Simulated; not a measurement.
## Converging the field response of a CsPbBr3 (001), CsBr faces film

Which settings does the induced dipole of a CsPbBr3 (001), CsBr faces film need, and which can be cut?

Main program and level: unnamed code; plane-wave DFT, PBE, built-in PAW, in the first sound run; inputs show where later runs differ.

### Step 1. The starting structure

The cell holds 12 atoms: 3 Cs, 7 Br and 2 Pb. Cell: a = 5.870 Å, b = 5.870 Å, c = 29.740 Å, α = 90.0°, β = 90.0°, γ = 90.0°. It derives from CsPbBr3 (perovskite CsPbBr3). Vacuum lies along c.

### Step 2. Run, setting first choice

The first choice: the default cutoff of 420 eV, a 6×6×1 mesh, 18 Å of vacuum, 0.1 V/Å and a tight threshold. Each later run changes one input against this one; other functionals and files bring their own cutoffs.

input.yaml

```yaml
crystal:
  lattice:
    - [5.87, 0.0, 0.0]
    - [0.0, 5.87, 0.0]
    - [0.0, 0.0, 29.74]
  atoms:
    - { symbol: Cs, position: [0.0, 0.0, 0.3026227303] }
    - { symbol: Br, position: [0.5, 0.5, 0.3026227303] }
    - { symbol: Pb, position: [0.5, 0.5, 0.4013113652] }
    - { symbol: Br, position: [0.0, 0.5, 0.4013113652] }
    - { symbol: Br, position: [0.5, 0.0, 0.4013113652] }
    - { symbol: Cs, position: [0.0, 0.0, 0.5] }
    - { symbol: Br, position: [0.5, 0.5, 0.5] }
    - { symbol: Pb, position: [0.5, 0.5, 0.5986886348] }
    - { symbol: Br, position: [0.0, 0.5, 0.5986886348] }
    - { symbol: Br, position: [0.5, 0.0, 0.5986886348] }
    - { symbol: Cs, position: [0.0, 0.0, 0.6973772697] }
    - { symbol: Br, position: [0.5, 0.5, 0.6973772697] }
kpoints:
  mp_grid: { grid: [6, 6, 1] }
hamiltonian:
  xc: pbe
scf:
  occupations: { method: fixed }
  convergence: { dr2_threshold: 1.0e-10 }
efield:
  axis: 3
  dipole_correction: true
  ramp_position: 0.97
  ramp_width: 0.06
  amplitude: 0.1
output:
  write_potential: true
  write_density: true
  volumetric_format: npy
```

The run is started by

```
$ dft run input.yaml --threads 4 --pin off --max-ram 12288MiB --backend cpu --events-out ev --progress --plain --runs-dir out
```

Numbers of over 12 decimals in the logs are rounded to 6 here.

Output:

```text
Engine: dft, aarch64-unknown-linux-gnu
Pseudopotentials: kind: paw
Pseudopotential: Cs, paw, valence charge 9, recommended cutoff 420 eV (normal), Cs.paw
Pseudopotential: Br, paw, valence charge 7, recommended cutoff 420 eV (normal), Br.paw
Pseudopotential: Pb, paw, valence charge 14, recommended cutoff 420 eV (normal), Pb.paw
Functional definition: PBE
  parameter kappa = 0.804
  parameter beta = 0.066725
  exchange = pbe_x(kappa = kappa, mu = beta*pi^2/3)
  correlation = pbe_c(beta = beta)
Crystal: 12 atoms, lattice volume = 1024.748 Å³
Basis set: ecut = 420 eV, 19951 PW (Γ)
Bands: 64, of which v1, the nominal top of the filled ones, is band 52 counted from 1 (51 counted from 0)
Symmetry: 8 space group operations
k-points: 10 of 36
Non-local potential: Cs, projectors of the file, l = 0: 3, l = 1: 2, l = 2: 2, l = 3: 2
Non-local potential: Br, projectors of the file, l = 0: 2, l = 1: 2, l = 2: 2
Non-local potential: Pb, projectors of the file, l = 0: 2, l = 1: 2, l = 2: 2, l = 3: 2
PAW form: soft (Blöchl's): semilocal exchange-correlation on the pseudo side does not see the compensation charge
PAW one-centre angular grid: Cs, 194 points (default); XC on 64 Gauss nodes
PAW one-centre angular grid: Br, 110 points (default); XC on 64 Gauss nodes
PAW one-centre angular grid: Pb, 590 points (default); XC on 64 Gauss nodes
Initial density: superposition of atomic densities (neutral atoms: chi_scale 0, normalization atom, screened)
Initial wavefunctions: pseudopotential atomic-orbital guess
Functional: x = pbe(κ = 0.804, μ = 0.219515), c = pbe(β = 0.066725)
SCF iter   1: F=—  HF=-60325.514350 eV  |F-HF|=—  |Δ(HF+E_count)|=         —  Δρ=1.36e-2  dr2=5.64e0  ethr=3.10e-3  p=0.279 e·Å  D=4.92e-2 V/Å  ΔV_dip=-1.46 eV  dr2_dipole=5.31e-3  V_vac-E_F(+/−)=6.65/5.37 eV  ⟨swp⟩=5.2  Hψ=2423  notcnv=0  defer=84
efield: sawtooth ramp at fractional position 0.9700 (set: `efield.ramp_position`, or a place that a band, a saddle search or an elastic batch's reference lends), width 0.0600; the density the first Hamiltonian is built on has a dipole p = 0.279 e·Å; the dipole correction subtracts the counter field D = 4.92e-2 V/Å, which shifts the + side's vacuum level by -1.46 eV against the − side's; the planar-averaged density in the ramp window peaks in size at 1.1e-7 e/Å³
preconditioner: auto → Resta (q_TF=auto, 1.863 Å⁻¹)  ε∞=2.1  [insulator: Δε(μ)=2.275 eV  Ē_g=8.789 eV  n_scr=120 (ndim 8)  ℏωp=9.3 eV  f_vac=0.466  ε∞_Penn≈2.1  vacuum switching on, ρ_ref=5.6e-3 e/Å³]
SCF iter   2: F=—  HF=-60323.643653 eV  |F-HF|=—  |Δ(HF+E_count)|=    1.87e0  Δρ=5.10e-3  dr2=6.55e-1  ethr=3.10e-3  p=0.214 e·Å  D=3.78e-2 V/Å  ΔV_dip=-1.12 eV  dr2_dipole=2.51e-5  V_vac-E_F(+/−)=5.48/3.87 eV  ⟨swp⟩=3.0  Hψ=1253  notcnv=0  defer=83  κ⁻¹=1.0e0(r=1)
SCF iter   3: F=—  HF=-60323.506468 eV  |F-HF|=—  |Δ(HF+E_count)|=   1.37e-1  Δρ=2.61e-3  dr2=1.00e-1  ethr=6.30e-4  p=0.217 e·Å  D=3.84e-2 V/Å  ΔV_dip=-1.14 eV  dr2_dipole=6.37e-5  V_vac-E_F(+/−)=4.68/3.09 eV  ⟨swp⟩=3.0  Hψ=943  notcnv=0  defer=96  κ⁻¹=2.6e-2(r=2)
SCF iter   4: F=—  HF=-60323.510917 eV  |F-HF|=—  |Δ(HF+E_count)|=   4.45e-3  Δρ=5.60e-4  dr2=3.91e-3  ethr=9.61e-5  p=0.205 e·Å  D=3.61e-2 V/Å  ΔV_dip=-1.07 eV  dr2_dipole=7.92e-5  V_vac-E_F(+/−)=4.33/2.67 eV  ⟨swp⟩=3.3  Hψ=959  notcnv=0  defer=100  κ⁻¹=2.6e-3(r=3)
SCF iter   5: F=—  HF=-60323.512805 eV  |F-HF|=—  |Δ(HF+E_count)|=   1.89e-3  Δρ=2.39e-4  dr2=4.60e-4  ethr=3.76e-6  p=0.212 e·Å  D=3.75e-2 V/Å  ΔV_dip=-1.11 eV  dr2_dipole=7.33e-6  V_vac-E_F(+/−)=4.28/2.66 eV  ⟨swp⟩=2.7  Hψ=1262  notcnv=0  defer=100  κ⁻¹=3.7e-4(r=4)
SCF iter   6: F=—  HF=-60323.513327 eV  |F-HF|=—  |Δ(HF+E_count)|=   5.23e-4  Δρ=8.17e-5  dr2=4.69e-5  ethr=4.42e-7  p=0.210 e·Å  D=3.71e-2 V/Å  ΔV_dip=-1.10 eV  dr2_dipole=6.84e-7  V_vac-E_F(+/−)=4.28/2.65 eV  ⟨swp⟩=3.1  Hψ=933  notcnv=0  defer=100  κ⁻¹=3.4e-5(r=5)
SCF iter   7: F=—  HF=-60323.513402 eV  |F-HF|=—  |Δ(HF+E_count)|=   7.42e-5  Δρ=1.92e-5  dr2=2.86e-6  ethr=4.51e-8  p=0.211 e·Å  D=3.73e-2 V/Å  ΔV_dip=-1.11 eV  dr2_dipole=3.37e-8  V_vac-E_F(+/−)=4.28/2.66 eV  ⟨swp⟩=2.6  Hψ=921  notcnv=0  defer=97  κ⁻¹=3.4e-6(r=6)
SCF iter   8: F=—  HF=-60323.513092 eV  |F-HF|=—  |Δ(HF+E_count)|=   3.10e-4  Δρ=6.52e-6  dr2=3.64e-7  ethr=2.75e-9  p=0.211 e·Å  D=3.72e-2 V/Å  ΔV_dip=-1.11 eV  dr2_dipole=5.45e-12  V_vac-E_F(+/−)=4.29/2.66 eV  ⟨swp⟩=2.0  Hψ=1068  notcnv=0  defer=93  κ⁻¹=1.4e-7(r=7)
SCF iter   9: F=—  HF=-60323.513092 eV  |F-HF|=—  |Δ(HF+E_count)|=   6.59e-7  Δρ=1.53e-6  dr2=2.52e-8  ethr=3.50e-10  p=0.211 e·Å  D=3.72e-2 V/Å  ΔV_dip=-1.11 eV  dr2_dipole=1.21e-11  V_vac-E_F(+/−)=4.29/2.66 eV  ⟨swp⟩=2.0  Hψ=1080  notcnv=0  defer=93  κ⁻¹=1.0e-8(r=8)
SCF iter  10: F=—  HF=-60323.513092 eV  |F-HF|=—  |Δ(HF+E_count)|=   4.49e-8  Δρ=4.17e-7  dr2=1.61e-9  ethr=2.43e-11  p=0.211 e·Å  D=3.72e-2 V/Å  ΔV_dip=-1.11 eV  dr2_dipole=2.09e-12  V_vac-E_F(+/−)=4.29/2.66 eV  ⟨swp⟩=2.0  Hψ=1070  notcnv=0  defer=93  κ⁻¹=5.8e-9(r=8)
SCF iter  11: F=—  HF=-60323.513092 eV  |F-HF|=—  |Δ(HF+E_count)|=   3.16e-9  Δρ=1.32e-7  dr2=2.00e-10  ethr=1.55e-12  p=0.211 e·Å  D=3.72e-2 V/Å  ΔV_dip=-1.11 eV  dr2_dipole=9.86e-13  V_vac-E_F(+/−)=4.29/2.66 eV  ⟨swp⟩=2.0  Hψ=989  notcnv=0  defer=93  κ⁻¹=4.7e-9(r=8)
SCF iter  12: F=-60323.513092 eV  HF=-60323.513092 eV  |F-HF|=2.91e-11  |Δ(HF+E_count)|=  2.40e-10  Δρ=3.88e-8  dr2=1.77e-11  ethr=1.00e-12  p=0.211 e·Å  D=3.72e-2 V/Å  ΔV_dip=-1.11 eV  dr2_dipole=1.03e-14  V_vac-E_F(+/−)=4.29/2.66 eV  ⟨swp⟩=22.0  Hψ=4157  notcnv=0
SCF 1 converged in 12 iterations: F = -60323.513092 eV  dr2 = 1.77e-11
  greatest PAW one-centre occupation: 0.982 electrons in one spin orbital (limit 2), on the Pb atom at site 2 (counted from 0), in its partial waves of l = 2
WARN: The output density's exchange-correlation potential varies sharply where the density is thin. Do not read a vacuum level from v_tot or v_xc, or from such a field of the output density. On a cell that repeats whose density bears no net charge and no dipole along the vacuum's axis use v_es (v_loc + v_h of the components); under efield.dipole_correction with no amplitude use v_es + v_field, which holds any externa [...]
SCF converged after 12 iterations
Stability not checked: this state was not tested for a lower state beside it, because the mixer in use, unlike msr1, does not test its closes by its own steps (another_mixer; see scf.mixing.algorithm and scf.lower_state_search)
Free energy (F): -60323.513092 eV
Harris-Foulkes:  -60323.513092 eV  (|F-HF|=2.91e-11)
Internal energy: -60323.513092 eV  (E = F + TS)
E sigma→0 (E₀):  -60323.513092 eV
Fermi energy:    0.005440 eV
Dipole field:    D = 0.037235 V/Å  (p = 0.210865 e·Å, saw-weighted, corrected)
Work function:   not extracted (applied field tilts the vacuum); planar V_es + V_field profile in the machine report
Levels:          The Fermi level and band energies are counted from a zero that moves with the ramp; work functions are not
--- Per-component energies (eV) ---
  E_band       = -942.620101
  E_kinetic    = 1934.286460
  E_local      = -47204.641578  (includes V_loc(G=0)·N_el)
  E_nonlocal   = 1282.292637
  E_hartree    = 22609.871669
  E_xc         = -2818.381095
  E_vxc        = -1371.422399  (∫ρ·V_xc dr)
  E_paw        = -51732.035908  (= ΣΔE_a)
  E_vpaw       = -802.865597  (= ΣTr[D̂ρ^β])
  E_aug_tail   = 0.000091  (compensation charges beyond the density's cutoff)
  E_efield     = -0.017161  (sawtooth field / dipole correction)
  E_vefield    = -0.013235  (∫n·V_field dr)
  E_ewald      = 15605.111791
  E_smearing   = -0.000000  (= −TS)
  E_closure    = 0.000000  (closes the sum)
  Σ components = -60323.513092   (vs F -60323.513092, Δ=0.00e0)
--- Band table (eV; the first three rows and the last of 10) ---
  k-point 0: bands = [... 48 lower, -1.8337, -1.7727, -1.7727, -1.3688, 2.1910, 2.6851, 3.1843, 3.4864, ... 8 higher]
  k-point 1: bands = [... 48 lower, -1.8472, -1.7928, -1.6919, -1.3101, 2.3374, 2.8494, 3.3513, 3.4669, ... 8 higher]
  k-point 2: bands = [... 48 lower, -1.8150, -1.6288, -1.5523, -1.0514, 2.6900, 3.1339, 3.3030, 3.4320, ... 8 higher]
  k-point 9: bands = [... 48 lower, -1.5670, -1.5109, -0.4321, 0.0054, 1.8490, 1.8490, 2.1564, 2.1564, ... 8 higher]
```

Wall time 23 s (4 threads of Arm Neoverse V2, shared host); peak memory 2 GiB.

In the SCF lines HF is the Harris–Foulkes energy and dr2 the Hartree energy of the density residual, in eV; the loop may stop once dr2 is under the threshold and the program's other checks hold. Hψ counts applications of the Hamiltonian.

This step gave:

```yaml
gap_on_the_k_mesh: 1.844 eV
dipole_along_the_normal: 0.2109 e·Å
equivalent_conductor_thickness_p_eps_0ae: 11.07 Å
```

Running mean over 5.87 Å of the planar mean, with the applied field; the ramp of the sawtooth is left out. The electron's electrostatic potential energy less the highest filled level by z:

```tsv
z (Å)	electron's electrostatic potential energy less the highest filled level (eV)
4	2.96
5	2.98
6	2.19
7	1.27
8	1.23
9	-0.121
10	-1.47
11	-1.42
12	-1.32
13	-1.26
14	-1.22
15	-1.19
16	-1.17
17	-1.17
18	-1.20
19	-1.26
20	-1.10
21	0.766
22	1.69
23	1.96
24	3.25
25	3.92
26	4.06
```

The dipole corresponds to a conductor 11.074 Å thick.

### Step 3. Single point, box 29.7 Å

input.yaml: that of step 2 with these lines changed.

```diff
@@ -31,2 +31,4 @@
   amplitude: 0.1
+basis:
+  ecutwfc: "250 eV"
 output:
```

Output:

```text
Warning: basis.ecutwfc = 250 eV is below the records' recommended 420 eV, and the density's cutoff is lower with it unless basis.ecutrho_ratio is high enough to keep the records' density cutoff: compare with a run at a higher cutoff
[...]
k-point 0: bands = [... 48 lower, -1.8432, -1.7779, -1.7779, -1.3872, 2.1844, 2.6891, 3.1099, 3.4955, ... 8 higher]
  k-point 1: bands = [... 48 lower, -1.8564, -1.7980, -1.6998, -1.3289, 2.3296, 2.8532, 3.2684, 3.4919, ... 8 higher]
  k-point 2: bands = [... 48 lower, -1.8242, -1.6398, -1.5676, -1.0731, 2.6853, 3.1516, 3.3353, 3.4408, ... 8 higher]
  k-point 9: bands = [... 48 lower, -1.5757, -1.5210, -0.4654, -0.0306, 1.8848, 1.8848, 2.1994, 2.1994, ... 8 higher]
[key lines of the parts left out:]
SCF converged after 12 iterations
Free energy (F): -60320.985462 eV
Fermi energy:    -0.030553 eV
Dipole field:    D = 0.037082 V/Å  (p = 0.210002 e·Å, saw-weighted, corrected)
```

Wall time 11 s (4 threads); peak memory 1.1 GiB.

The dipole corresponds to a conductor 11.028 Å thick, -0.41 % from the first choice, at 0.46 times its CPU time.

### Step 4. Run, box 29.7 Å

input.yaml: that of step 3 with these lines changed.

```diff
@@ -32,3 +32,3 @@
 basis:
-  ecutwfc: "250 eV"
+  ecutwfc: "330 eV"
 output:
```

Output:

```text
[...]
Crystal: 12 atoms, lattice volume = 1024.748 Å³
Basis set: ecut = 330 eV, 14041 PW (Γ)
Bands: 64, of which v1, the nominal top of the filled ones, is band 52 counted from 1 (51 counted from 0)
Symmetry: 8 space group operations
k-points: 10 of 36
[...]
k-point 0: bands = [... 48 lower, -1.8341, -1.7730, -1.7730, -1.3691, 2.1897, 2.6843, 3.1738, 3.4845, ... 8 higher]
  k-point 1: bands = [... 48 lower, -1.8475, -1.7931, -1.6922, -1.3105, 2.3360, 2.8485, 3.3392, 3.4671, ... 8 higher]
  k-point 2: bands = [... 48 lower, -1.8154, -1.6292, -1.5527, -1.0518, 2.6888, 3.1338, 3.3039, 3.4314, ... 8 higher]
  k-point 9: bands = [... 48 lower, -1.5673, -1.5113, -0.4327, 0.0049, 1.8498, 1.8498, 2.1576, 2.1576, ... 8 higher]
[key lines of the parts left out:]
SCF converged after 12 iterations
Free energy (F): -60323.470695 eV
Fermi energy:    0.004860 eV
Dipole field:    D = 0.037231 V/Å  (p = 0.210841 e·Å, saw-weighted, corrected)
```

Run time: 16 s. Hardware: 4 threads; peak memory 1.5 GiB.

The dipole corresponds to a conductor 11.072 Å thick, -0.01 % from the first choice, at 0.71 times its CPU time.

### Step 5. Run, box 29.7 Å (run 2)

input.yaml: that of step 4 with these lines changed.

```diff
@@ -32,3 +32,3 @@
 basis:
-  ecutwfc: "330 eV"
+  ecutwfc: "600 eV"
 output:
```

Output:

```text
[...]
Crystal: 12 atoms, lattice volume = 1024.748 Å³
Basis set: ecut = 600 eV, 34259 PW (Γ)
Bands: 64, of which v1, the nominal top of the filled ones, is band 52 counted from 1 (51 counted from 0)
Symmetry: 8 space group operations
k-points: 10 of 36
[...]
k-point 0: bands = [... 48 lower, -1.8338, -1.7728, -1.7728, -1.3689, 2.1915, 2.6852, 3.1905, 3.4880, ... 8 higher]
  k-point 1: bands = [... 48 lower, -1.8473, -1.7929, -1.6920, -1.3102, 2.3379, 2.8496, 3.3585, 3.4674, ... 8 higher]
  k-point 2: bands = [... 48 lower, -1.8151, -1.6289, -1.5524, -1.0515, 2.6905, 3.1341, 3.3030, 3.4325, ... 8 higher]
  k-point 9: bands = [... 48 lower, -1.5671, -1.5110, -0.4323, 0.0053, 1.8490, 1.8490, 2.1564, 2.1564, ... 8 higher]
[key lines of the parts left out:]
SCF converged after 12 iterations
Free energy (F): -60323.519369 eV
Fermi energy:    0.005271 eV
Dipole field:    D = 0.037234 V/Å  (p = 0.210862 e·Å, saw-weighted, corrected)
```

The job ended after 39 s (4 threads; peak memory 3.2 GiB).

The dipole corresponds to a conductor 11.073 Å thick, -0.00 % from the first choice, at 1.7 times its CPU time.

### Step 6. Run, box 29.7 Å (run 3)

input.yaml: that of step 5 with these lines changed.

```diff
@@ -19,3 +19,3 @@
 kpoints:
-  mp_grid: { grid: [6, 6, 1] }
+  mp_grid: { grid: [1, 1, 1] }
 hamiltonian:
@@ -31,4 +31,2 @@
   amplitude: 0.1
-basis:
-  ecutwfc: "600 eV"
 output:
```

Output:

```text
[...]
Crystal: 12 atoms, lattice volume = 1024.748 Å³
Basis set: ecut = 420 eV, 19951 PW (Γ)
Bands: 64, of which v1, the nominal top of the filled ones, is band 52 counted from 1 (51 counted from 0)
Symmetry: 8 space group operations
k-points: 1
[...]
Internal energy: -60328.130453 eV  (E = F + TS)
E sigma→0 (E₀):  -60328.130453 eV
Fermi energy:    -1.114223 eV
Dipole field:    D = 0.036980 V/Å  (p = 0.209423 e·Å, saw-weighted, corrected)
Work function:   not extracted (applied field tilts the vacuum); planar V_es + V_field profile in the machine report
[...]
--- Band table (eV) ---
  k-point 0: bands = [... 48 lower, -1.7233, -1.5002, -1.5002, -1.1142, 2.1911, 2.6934, 3.1843, 3.4963, ... 8 higher]
[key lines of the parts left out:]
SCF converged after 12 iterations
Free energy (F): -60328.130453 eV
```

Elapsed: 2 s, on 4 threads; peak memory 0.69 GiB; 6.9 s of CPU time.

The dipole corresponds to a conductor 10.998 Å thick, -0.68 % from the first choice, at 0.077 times its CPU time.

### Step 7. Run, box 29.7 Å (run 4)

input.yaml: that of step 6 with these lines changed.

```diff
@@ -19,3 +19,3 @@
 kpoints:
-  mp_grid: { grid: [1, 1, 1] }
+  mp_grid: { grid: [2, 2, 1] }
 hamiltonian:
```

Output:

```text
[...]
Crystal: 12 atoms, lattice volume = 1024.748 Å³
Basis set: ecut = 420 eV, 19951 PW (Γ)
Bands: 64, of which v1, the nominal top of the filled ones, is band 52 counted from 1 (51 counted from 0)
Symmetry: 8 space group operations
k-points: 3 of 4
[...]
--- Band table (eV) ---
  k-point 0: bands = [... 48 lower, -1.8061, -1.7813, -1.7813, -1.4007, 2.1923, 2.6798, 3.1863, 3.4775, ... 8 higher]
  k-point 1: bands = [... 48 lower, -1.7906, -1.5394, -1.0914, -0.6738, 2.3694, 2.6407, 2.9480, 3.2007, ... 8 higher]
  k-point 2: bands = [... 48 lower, -1.5396, -1.4126, -0.3815, 0.0309, 1.8321, 1.8321, 2.1353, 2.1353, ... 8 higher]
[key lines of the parts left out:]
SCF converged after 12 iterations
Free energy (F): -60322.625692 eV
Fermi energy:    0.030865 eV
Dipole field:    D = 0.037638 V/Å  (p = 0.213150 e·Å, saw-weighted, corrected)
```

Run time: 4.2 s. Hardware: 4 threads; peak memory 1.4 GiB.

The dipole corresponds to a conductor 11.194 Å thick, +1.08 % from the first choice, at 0.18 times its CPU time.

### Step 8. Run, box 29.7 Å (run 5)

input.yaml: that of step 7 with these lines changed.

```diff
@@ -19,3 +19,3 @@
 kpoints:
-  mp_grid: { grid: [2, 2, 1] }
+  mp_grid: { grid: [3, 3, 1] }
 hamiltonian:
```

Output:

```text
[...]
Crystal: 12 atoms, lattice volume = 1024.748 Å³
Basis set: ecut = 420 eV, 19951 PW (Γ)
Bands: 64, of which v1, the nominal top of the filled ones, is band 52 counted from 1 (51 counted from 0)
Symmetry: 8 space group operations
k-points: 3 of 9
[...]
--- Band table (eV) ---
  k-point 0: bands = [... 48 lower, -1.8395, -1.7677, -1.7677, -1.3599, 2.1904, 2.6864, 3.1835, 3.4882, ... 8 higher]
  k-point 1: bands = [... 48 lower, -1.8214, -1.6372, -1.5609, -1.0490, 2.6911, 3.1392, 3.3041, 3.4363, ... 8 higher]
  k-point 2: bands = [... 48 lower, -1.6493, -1.6117, -1.2652, -0.7729, 2.7413, 2.8492, 2.9553, 3.1274, ... 8 higher]
[key lines of the parts left out:]
SCF converged after 12 iterations
Free energy (F): -60323.679288 eV
Fermi energy:    -0.772928 eV
Dipole field:    D = 0.037128 V/Å  (p = 0.210259 e·Å, saw-weighted, corrected)
```

The job ended after 7.5 s (4 threads; peak memory 1.3 GiB; 29 s of CPU time).

The dipole corresponds to a conductor 11.042 Å thick, -0.29 % from the first choice, at 0.33 times its CPU time.

### Step 9. Run, box 29.7 Å (run 6)

input.yaml: that of step 8 with these lines changed.

```diff
@@ -19,3 +19,3 @@
 kpoints:
-  mp_grid: { grid: [3, 3, 1] }
+  mp_grid: { grid: [12, 12, 1] }
 hamiltonian:
```

Output:

```text
[...]
Crystal: 12 atoms, lattice volume = 1024.748 Å³
Basis set: ecut = 420 eV, 19951 PW (Γ)
Bands: 64, of which v1, the nominal top of the filled ones, is band 52 counted from 1 (51 counted from 0)
Symmetry: 8 space group operations
k-points: 28 of 144
[...]
k-point 0: bands = [... 48 lower, -1.8341, -1.7725, -1.7725, -1.3683, 2.1910, 2.6851, 3.1842, 3.4865, ... 8 higher]
  k-point 1: bands = [... 48 lower, -1.8515, -1.7779, -1.7423, -1.3548, 2.2293, 2.7289, 3.2267, 3.4850, ... 8 higher]
  k-point 2: bands = [... 48 lower, -1.8474, -1.7926, -1.6920, -1.3098, 2.3374, 2.8494, 3.3512, 3.4672, ... 8 higher]
  k-point 27: bands = [... 48 lower, -1.5673, -1.5122, -0.4328, 0.0051, 1.8493, 1.8493, 2.1567, 2.1567, ... 8 higher]
[key lines of the parts left out:]
SCF converged after 12 iterations
Free energy (F): -60323.517297 eV
Fermi energy:    0.005119 eV
Dipole field:    D = 0.037230 V/Å  (p = 0.210839 e·Å, saw-weighted, corrected)
```

It took 71 s on 4 threads; peak memory 2.8 GiB; 4.6 min of CPU time.

The dipole corresponds to a conductor 11.072 Å thick, -0.01 % from the first choice, at 3.1 times its CPU time.

(Part 1 of 3 ends here.)

[Logs are printed without paths, hosts, clocks, repeated set-up lines and the standing remarks that a program may print on its own settings, such as how far it seeks lower states.]

[Hosts, paths, dates, database ids (printed as entryN), source tags and the programs' standing remarks are cut or masked in the printed files.]

[Maps of the electrostatic potential energy from the program leave out the sawtooth potential of an applied field or a dipole correction, so their vacuum need not be flat; planar profiles and work functions include it.]
